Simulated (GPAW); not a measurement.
PbS (honeycomb monolayer), treated twice.

The cell holds 2 atoms: 1 Pb and 1 S. Cell: a = 3.956 Å, b = 3.956 Å, c = 11.400 Å, α = 90.0°, β = 90.0°, γ = 120.0°. Vacuum lies along c.

```xyz
2
Lattice="3.9559 0.0000 0.0000 -1.9780 3.4259 0.0000 0.0000 0.0000 11.4000" Properties=species:S:1:pos:R:3
Pb    0.0000    2.2839    4.9805
S     1.9780    1.1420    6.4191
```

The structure was relaxed with PBE. The runs that relaxed it are not among those shown. Spin-orbit coupling is left out unless a run names it.

The first (GPAW, one-shot HSE06 on PBE, PAW, 6×6×1 mesh, static) moved the gap on the mesh from 2.11 eV to 2.86 eV.

Q: What gap does the second give (GPAW, G0W0 on PBE, PAW, 6×6×1 mesh, 116 bands, screening to 48 eV, full frequency, Hilbert transform)?

3.53 eV, that is +0.67 eV from the first. The hybrid holds a fixed share of exchange, while G0W0 computes the screening of this system.

These stock PAW sets were not made for GW.

In the G0W0 run levels were corrected at 2 k points alone, so a gap called «on the mesh» is the least over those, and an edge elsewhere would be missed.

Measured cost of this study's runs, whether or not they are used above (GPAW, PbS, 2 atoms, cutoff 450 eV), all on 4 MPI ranks of Arm Neoverse V1, shared host:

| run | level | k-mesh | bands | screening cutoff | frequencies | wall time |
| --- | --- | --- | --- | --- | --- | --- |
| SCF | PBE | 9×9×1 | – | – | – | 6.1 s |
| states at fixed density | PBE | 6×6×1 | 261 | – | – | 76 s |
| G0W0 | PBE | 6×6×1 | 116 | 48 eV | full frequency | 31 s |
| hybrid levels | HSE06 on PBE | 6×6×1 | – | – | – | 3.6 s |

Each time is that of one step. Some steps read the files of earlier runs, which need not all be listed here.

[Paths, hosts, dates, memory and timing lines, banners, echoed tables and standing remarks are left out of the program output.]

[Logs are printed without paths, hosts, clocks, repeated set-up lines and the standing remarks that a program may print on its own settings, such as how far it seeks lower states.]

[Runs of the session that timed out or met a known fault of the program may be left out.]

[Hosts, paths, dates, database ids (printed as entryN), source tags and the programs' standing remarks are cut or masked in the printed files.]
